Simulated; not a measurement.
# K on Al(111): change of the work function, part 4 of 5

Wanted: Δφ(θ) for K/Al(111), starting from the fcc site.

Plane-wave DFT, RPBE, built-in PAW.

So far, work function, upper face (eV): step 2 (the clean slab) 3.97; step 3 (65 atoms, coverage 0.0625 ML, cell 4x4) 2.38; step 4 (37 atoms, coverage 0.111 ML, cell 3x3) 1.67; step 5 (17 atoms, coverage 0.25 ML, cell 2x2) 2.01.

## (6) Work function against coverage

This step: plane-wave DFT, RPBE, built-in PAW; work function against coverage.

The runs are now put side by side.

Numbers from this step:

```yaml
work_function_of_the_clean_face: 3.966 eV
largest_change_of_the_work_function: -2.293 eV
```

Table of work function of the covered face by coverage:

```tsv
coverage (adsorbates/nm²)	work function of the covered face (eV)
0.00	3.97
0.88	2.38
1.56	1.67
3.52	2.01
```

The dipole per adsorbate comes from the change of the cell's dipole. Coverage, by row:

```tsv
coverage (1/nm²)	coverage (ML)	work function (eV)	change (eV)	dipole per adsorbate, positive end outwards (debye)	mean height of the added atoms over the highest substrate atom (Å)
0.88	0.0625	2.379	-1.587	4.883	3.054
1.564	0.1111	1.673	-2.293	3.953	2.995
3.52	0.25	2.012	-1.954	1.463	3.03
```

## (7) The slab at 0.25 ML, atoms frozen

This step: plane-wave DFT, RPBE, built-in PAW.

To see where the charge goes, the covered slab, the bare substrate and the adsorbate layer are each run at the same frozen positions and on the same grid.

The input, input.yaml:

```yaml
crystal:
  lattice:
    - [5.7275649276, 0.0, 0.0]
    - [2.8637824638, 4.9602167292, 0.0]
    - [0.0, 0.0, 27.9906649079]
  atoms:
    - { symbol: Al, position: [0.0, 0.0, 0.3215357702] }
    - { symbol: Al, position: [0.1666666667, 0.1666666667, 0.4050732138] }
    - { symbol: Al, position: [0.3342100468, 0.3342100468, 0.4880191059] }
    - { symbol: Al, position: [-0.0010194351, -0.0010194351, 0.571142774] }
    - { symbol: Al, position: [0.0, 0.5, 0.3215357702] }
    - { symbol: Al, position: [0.1666666667, 0.6666666667, 0.4050732138] }
    - { symbol: Al, position: [0.3342100468, 0.8315799064, 0.4880191059] }
    - { symbol: Al, position: [-0.0010194351, 0.5020388701, 0.571142774] }
    - { symbol: Al, position: [0.5, 0.0, 0.3215357702] }
    - { symbol: Al, position: [0.6666666667, 0.1666666667, 0.4050732138] }
    - { symbol: Al, position: [0.8315799064, 0.3342100468, 0.4880191059] }
    - { symbol: Al, position: [0.5020388701, -0.0010194351, 0.571142774] }
    - { symbol: Al, position: [0.5, 0.5, 0.3215357702] }
    - { symbol: Al, position: [0.6666666667, 0.6666666667, 0.4050732138] }
    - { symbol: Al, position: [0.8333333333, 0.8333333333, 0.4874014127] }
    - { symbol: Al, position: [0.5, 0.5, 0.5753349864] }
    - { symbol: K, position: [0.1666666667, 0.1666666667, 0.6835855511] }
kpoints:
  mp_grid: { grid: [6, 6, 1] }
hamiltonian:
  xc: rpbe
scf:
  occupations: { method: fermi_dirac, width: 0.1 }
  convergence: { dr2_threshold: 1.0e-08 }
efield:
  axis: 3
  dipole_correction: true
  ramp_position: 0.97
  ramp_width: 0.06
output:
  write_potential: true
  write_density: true
  volumetric_format: npy
```

Run with:

```
$ dft run input.yaml --threads 4 --pin off --max-ram 6144MiB --backend cpu --events-out ev --progress --plain --runs-dir out
```

Numbers of over 12 decimals in the logs are rounded to 6 here.

Log:

```text
[...]
Crystal: 17 atoms, lattice volume = 795.214 Å³
Basis set: ecut = 420 eV, 15657 PW (Γ)
Bands: 46, of which v1, the nominal top of the filled ones, is band 29 counted from 1 (28 counted from 0)
Symmetry: 6 space group operations
[...]
k-points: 7 of 36 (time reversal used)
[...]
SCF iter   1: F=—  HF=-10186.952215 eV  |F-HF|=—  |Δ(HF+E_count)|=         —  Δρ=1.70e-3  dr2=2.92e-1  ethr=1.77e-3  p=0.276 e·Å  D=6.28e-2 V/Å  ΔV_dip=-1.76 eV  dr2_dipole=8.18e-2  V_vac-E_F(+/−)=2.08/3.84 eV  ⟨swp⟩=21.9  Hψ=2941  notcnv=0  defer=1
[...]
SCF iter  10: F=-10186.940176 eV  HF=-10186.940176 eV  |F-HF|=8.15e-10  |Δ(HF+E_count)|=   3.76e-9  Δρ=2.58e-7  dr2=3.75e-9  ethr=1.75e-11  p=0.305 e·Å  D=6.95e-2 V/Å  ΔV_dip=-1.94 eV  dr2_dipole=1.43e-9  V_vac-E_F(+/−)=2.01/3.96 eV  ⟨swp⟩=15.7  Hψ=1207  notcnv=0
SCF 1 converged in 10 iterations: F = -10186.940176 eV  dr2 = 3.75e-9
[...]
SCF converged after 10 iterations
Free energy (F): -10186.940176 eV
[...]
Internal energy: -10186.679406 eV  (E = F + TS)
E sigma→0 (E₀):  -10186.809791 eV
Entropy (-TS):   -0.260769 eV (-15.339 meV/atom)
Fermi energy:    1.159113 eV
Dipole field:    D = 0.069455 V/Å  (p = 0.305229 e·Å, saw-weighted, corrected)
Work function:   Φ+ = 2.0127 eV   Φ− = 3.9570 eV
[...]
--- Band table (eV; the first three rows and the last of 7) ---
  k-point 0: bands = [... 25 lower, -0.8006, -0.8006, 0.1850, 0.9811, 0.9811, 1.0193, 1.0982, 1.1977, ... 13 higher]
  k-point 1: bands = [... 25 lower, -0.0361, -0.0281, 0.3481, 0.3993, 0.4304, 0.9800, 1.2597, 1.5781, ... 13 higher]
  k-point 2: bands = [... 25 lower, 0.1599, 0.7850, 0.8495, 1.4028, 1.4044, 1.7291, 1.7777, 1.9623, ... 13 higher]
  k-point 6: bands = [... 25 lower, 0.4948, 0.5257, 1.5159, 1.9898, 2.0419, 2.0963, 2.8071, 2.8843, ... 13 higher]
```

Elapsed: 11 s, on 4 threads of Arm Neoverse V1, shared host; peak memory 1.2 GiB; 41 s of CPU time.

This step gave:

- energy at zero smearing: -10186.8098 eV
- work function, upper face: 2.013 eV
- dipole along the normal: 0.3052 e·Å
- step between the vacuum levels: -1.944 eV

The work function of the upper face is 2.01 eV.

## (8) The substrate of the 0.25 ML cell alone

System of this step: K/Al(111), substrate alone, atoms held. The cell holds 16 atoms: 16 Al. Cell: a = 5.728 Å, b = 5.728 Å, c = 27.991 Å, α = 90.0°, β = 90.0°, γ = 60.0°. Vacuum lies along c.

The second part, atoms unmoved.

Changes to input.yaml since step 7:

```diff
@@ -22,3 +22,2 @@
     - { symbol: Al, position: [0.5, 0.5, 0.5753349864] }
-    - { symbol: K, position: [0.1666666667, 0.1666666667, 0.6835855511] }
 kpoints:
```

Log:

```text
[...]
Crystal: 16 atoms, lattice volume = 795.214 Å³
Basis set: ecut = 420 eV, 15657 PW (Γ)
Bands: 40, of which v1, the nominal top of the filled ones, is band 24 counted from 1 (23 counted from 0)
Symmetry: 6 space group operations
[...]
k-points: 7 of 36 (time reversal used)
[...]
SCF iter   1: F=—  HF=-8644.461787 eV  |F-HF|=—  |Δ(HF+E_count)|=         —  Δρ=1.61e-3  dr2=1.34e-1  ethr=1.77e-3  p=0.002 e·Å  D=3.75e-4 V/Å  ΔV_dip=-0.01 eV  dr2_dipole=1.01e-7  V_vac-E_F(+/−)=3.85/3.86 eV  ⟨swp⟩=13.0  Hψ=1842  notcnv=0  defer=1
[...]
SCF iter   7: F=-8644.448515 eV  HF=-8644.448515 eV  |F-HF|=1.05e-9  |Δ(HF+E_count)|=   5.12e-8  Δρ=4.73e-7  dr2=6.76e-9  ethr=2.08e-11  p=0.001 e·Å  D=1.38e-4 V/Å  ΔV_dip=-0.00 eV  dr2_dipole=3.64e-11  V_vac-E_F(+/−)=3.97/3.97 eV  ⟨swp⟩=25.1  Hψ=1500  notcnv=0
SCF 1 converged in 7 iterations: F = -8644.448515 eV  dr2 = 6.76e-9
[...]
SCF converged after 7 iterations
Free energy (F): -8644.448515 eV
[...]
Internal energy: -8644.199293 eV  (E = F + TS)
E sigma→0 (E₀):  -8644.323904 eV
Entropy (-TS):   -0.249222 eV (-15.576 meV/atom)
Fermi energy:    0.069590 eV
Dipole field:    D = 0.000134 V/Å  (p = 0.000591 e·Å, saw-weighted, corrected)
Work function:   Φ+ = 3.9668 eV   Φ− = 3.9705 eV
[...]
--- Band table (eV; the first three rows and the last of 7) ---
  k-point 0: bands = [... 20 lower, -1.8604, -1.8514, -1.8514, -0.4285, -0.0100, 0.0086, 0.0086, 0.1604, ... 12 higher]
  k-point 1: bands = [... 20 lower, -1.3349, -1.0863, -1.0790, -0.6130, -0.6041, -0.2704, -0.0684, 0.6251, ... 12 higher]
  k-point 2: bands = [... 20 lower, -0.8848, -0.8801, -0.2693, 0.1869, 0.3520, 0.3586, 0.7128, 0.9901, ... 12 higher]
  k-point 6: bands = [... 20 lower, -1.4398, -0.5566, -0.5551, 0.4873, 1.2381, 1.2952, 1.3422, 1.9778, ... 12 higher]
```

Elapsed: 7.3 s, on 4 threads; peak memory 1 GiB; 28 s of CPU time.

Numbers from this step:

```yaml
energy_at_zero_smearing: -8644.3239 eV
work_function_upper_face: 3.967 eV
dipole_along_the_normal: 5.91e-4 e·Å
```

The work function of the upper face is 3.97 eV.

## (9) The adsorbate layer of the 0.25 ML cell alone

System of this step: K/Al(111), adsorbate layer alone, atoms held. The cell holds 1 atom: 1 K. Its edges and angles: a = 5.728 Å, b = 5.728 Å, c = 27.991 Å, α = 90.0°, β = 90.0°, γ = 60.0°. Vacuum lies along c.

The third part; a free layer of atoms may carry a moment, so spin is on.

input.yaml, the sections that differ from step 8:

```yaml
crystal:
  lattice:
    - [5.7275649276, 0.0, 0.0]
    - [2.8637824638, 4.9602167292, 0.0]
    - [0.0, 0.0, 27.9906649079]
  atoms:
    - { symbol: K, position: [0.1666666667, 0.1666666667, 0.6835855511], spin: 1.0 }
magnetization:
  spin_polarized: true
# kpoints, hamiltonian, scf, efield, output: as in step 8
```

Log:

```text
[...]
Crystal: 1 atoms, lattice volume = 795.214 Å³
Basis set: ecut = 420 eV, 15657 PW (Γ)
Bands: 9, of which v1, the nominal top of the filled ones, is band 5 counted from 1 (4 counted from 0)
Symmetry: 12 space group operations
k-points: 7 of 36
[...]
Starting moments: Σ|m| = 1 μB on 1 of 1 site
[...]
SCF iter   1: F=—  HF=-1541.538150 eV  |F-HF|=—  |Δ(HF+E_count)|=         —  Δρ=7.87e-3 (↑7.87e-3 ↓7.19e-3)  dr2=3.29e-2  dr2_m=4.12e-1  M=0.050 μB ∫|m|=0.075 μB  β_m=0.30  ethr=3.60e-4  p=0.000 e·Å  D=2.37e-9 V/Å  ΔV_dip=-0.00 eV  dr2_dipole=1.27e-11  V_vac-E_F(+/−)=2.43/2.43 eV  ⟨swp⟩=1.1  Hψ=1420  notcnv=0
[...]
spin=Collinear: Resta preconditioning applied to the charge; magnetization (m = ρ↑ − ρ↓) channel mixes plain (no charge-response kernel on spin).
SCF iter   2: F=—  HF=-1541.651593 eV  |F-HF|=—  |Δ(HF+E_count)|=   1.13e-1  Δρ=5.51e-3 (↑5.51e-3 ↓5.20e-3)  dr2=1.74e-2  dr2_m=2.08e-1  M=0.037 μB ∫|m|=0.056 μB  β_m=0.30  ethr=3.60e-4  p=-0.000 e·Å  D=-2.02e-7 V/Å  ΔV_dip=0.00 eV  dr2_dipole=1.47e-10  V_vac-E_F(+/−)=2.44/2.44 eV  ⟨swp⟩=2.3  Hψ=182  notcnv=0  κ⁻¹=1.0e0(r=1)
[...]
SCF iter   7: F=—  HF=-1541.764580 eV  |F-HF|=—  |Δ(HF+E_count)|=   3.42e-3  Δρ=9.80e-4 (↑9.80e-4 ↓9.79e-4)  dr2=3.36e-8  dr2_m=6.99e-3  M=0.009 μB ∫|m|=0.013 μB  β_m=0.32  ethr=4.49e-9  p=0.000 e·Å  D=4.55e-6 V/Å  ΔV_dip=-0.00 eV  dr2_dipole=2.18e-11  V_vac-E_F(+/−)=2.39/2.39 eV  ⟨swp⟩=3.0  Hψ=250  notcnv=0
[...]
spin-set hold released at iteration 7 (site moments contracting): the magnetisation degrees of freedom join the quasi-Newton model from the next iteration; the mixer history was flushed
SCF iter   8: F=—  HF=-1541.766388 eV  |F-HF|=—  |Δ(HF+E_count)|=   1.81e-3  Δρ=6.79e-4 (↑6.79e-4 ↓6.79e-4)  dr2=1.70e-8  dr2_m=3.36e-3  M=0.007 μB ∫|m|=0.010 μB  β_m=1.12  ethr=1.11e-10  p=0.000 e·Å  D=5.29e-6 V/Å  ΔV_dip=-0.00 eV  dr2_dipole=4.00e-13  V_vac-E_F(+/−)=2.39/2.39 eV  ⟨swp⟩=9.6  Hψ=831  notcnv=0  κ⁻¹=1.0e0(r=1)
density mixer auto → broyden: gapped, with many states about μ (density of states about μ 0.82 of a free-electron gas's, 28 screened modes)
SCF iter   9: F=—  HF=-1541.768057 eV  |F-HF|=—  |Δ(HF+E_count)|=   1.67e-3  Δρ=4.85e-6 (↑4.66e-6 ↓4.85e-6)  dr2=2.14e-9  dr2_m=1.65e-7  M=0.001 μB ∫|m|=0.001 μB  β_m=0.54  ethr=1.11e-10  p=0.000 e·Å  D=5.61e-6 V/Å  ΔV_dip=-0.00 eV  dr2_dipole=1.48e-12  V_vac-E_F(+/−)=2.39/2.39 eV  ⟨swp⟩=8.6  Hψ=782  notcnv=0  κ⁻¹=1.7e-4(r=2)
[...]
SCF iter  13: F=-1541.768060 eV  HF=-1541.768060 eV  |F-HF|=3.17e-10  |Δ(HF+E_count)|=   3.42e-9  Δρ=2.90e-8 (↑2.65e-8 ↓2.90e-8)  dr2=1.72e-11  dr2_m=4.78e-12  M=-0.000 μB ∫|m|=0.000 μB  ethr=1.00e-12  p=0.000 e·Å  D=5.38e-6 V/Å  ΔV_dip=-0.00 eV  dr2_dipole=3.69e-15  V_vac-E_F(+/−)=2.39/2.39 eV  ⟨swp⟩=3.0  Hψ=318  notcnv=0
SCF 1 converged in 13 iterations: F = -1541.768060 eV  dr2 = 1.72e-11
[...]
WARN: the starting moments were not kept: the SCF closed with an absolute magnetisation of 6.2e-6 μB, where they sum to 1 μB in size (1 site). That is at most 0.1 of that sum. Measured as dr2_m measures the in/out step, that magnetisation stands 8.4e-13 eV from none, at or under the dr2_threshold of 1.0e-8 eV: it is no larger than a step whose dr2_m would equal this threshold. The system may hold no moment; this SCF  [...]
[...]
this state was not tested for a lower state beside it, because the mixer in use, unlike msr1, does not test its closes by its own steps (another_mixer; see scf.mixing.algorithm and scf.lower_state_search)
SCF converged after 13 iterations
Magnetization: -0.0000 μB (4.5000 up, 4.5000 down)
Absolute magnetization: 0.0000 μB (∫|ρ↑−ρ↓|, with the PAW one-centre terms)
[...]
Per-site moments (μB) at R_I (Å): [(-2.3939781534547395e-6, 2.362621)]
Free energy (F): -1541.768060 eV
[...]
Internal energy: -1541.739506 eV  (E = F + TS)
E sigma→0 (E₀):  -1541.753783 eV
Entropy (-TS):   -0.028554 eV (-28.554 meV/atom)
Fermi energy:    -1.947393 eV
Dipole field:    D = 0.000005 V/Å  (p = 0.000024 e·Å, saw-weighted, corrected)
Work function:   Φ+ = 2.3947 eV   Φ− = 2.3949 eV
[...]
--- Band table (eV; the first three rows and the last of 14) ---
[...]
```

It took 5.8 s on 4 threads; peak memory 0.83 GiB.

Numbers from this step:

```yaml
energy_at_zero_smearing: -1541.7538 eV
work_function_upper_face: 2.395 eV
dipole_along_the_normal: 2.38e-5 e·Å
```

At this spacing and smearing the free layer keeps no moment.

## (10) Density difference at 0.25 ML

This step: plane-wave DFT, RPBE, built-in PAW; density difference on adsorption.

The densities of the parts are taken from that of the whole and averaged over planes; the first moment of what is left gives the step in the potential.

Numbers from this step:

| Property | Result |
| --- | --- |
| largest charge moved | 0.006605 e/Å² |
| potential step from the moved charge | -1.941 eV |

The electron density difference oscillates, so the rows of the table below give means over windows of 1 Å about each position, cut where the curve ends. Its maxima inside the range that stand out by 2 % of the span (Å: e/Å³): 11.8: 1.4e-4, 13.4: 3.7e-4, 15.2: 6.6e-4, 17.3: 0.00821. Its minima: 9.2: -1.1e-4, 12.7: -2.3e-4, 14.3: -6.3e-4, 16.2: -0.00324, 18.8: -0.00350.

Planar mean, whole system less its parts. Electron density difference against z; means over each step:

z (Å), electron density difference (e/Å³) and a bar from the least value:
```
        3    0.00000 ###########
        4    0.00000 ###########
        5   -0.00001 ###########
        6   -0.00003 ###########
        7   -0.00003 ###########
        8    0.00011 ############
        9   -0.00005 ###########
       10    0.00003 ###########
       11   -0.00004 ###########
       12    0.00002 ###########
       13    0.00004 ###########
       14   -0.00021 ###########
       15    0.00020 ############
       16   -0.00198 ####
       17    0.00528 ##############################
       18    0.00288 ######################
       19   -0.00321 
       20   -0.00214 ####
       21   -0.00108 ########
       22    0.00001 ###########
       23    0.00012 ############
       24    0.00006 ############
       25    0.00002 ###########
       26    0.00001 ###########
       27    0.00000 ###########
```

Planar mean, whole system less its parts. Electrons moved below z against z:

```tsv
z (Å)	electrons moved below z (e/Å²)
4	-6.0e-7
5	-4.5e-6
6	-2.1e-5
7	-5.9e-5
8	-1.9e-5
9	2.9e-5
10	-5.1e-6
11	-2.5e-5
12	3.7e-5
13	-8.6e-5
14	6.6e-5
15	-1.8e-4
16	-9.0e-4
17	-3.3e-5
18	0.00642
19	0.00431
20	0.00174
21	2.9e-5
22	-2.6e-4
23	-1.4e-4
24	-5.2e-5
25	-1.6e-5
26	-3.7e-6
27	-6.1e-7
```

(Part 4 of 5 ends here.)

[Logs are printed without paths, hosts, clocks, repeated set-up lines and the standing remarks that a program may print on its own settings, such as how far it seeks lower states.]

[Hosts, paths, dates, database ids (printed as entryN), source tags and the programs' standing remarks are cut or masked in the printed files.]

[Maps of the electrostatic potential energy from the program leave out the sawtooth potential of an applied field or a dipole correction, so their vacuum need not be flat; planar profiles and work functions include it.]
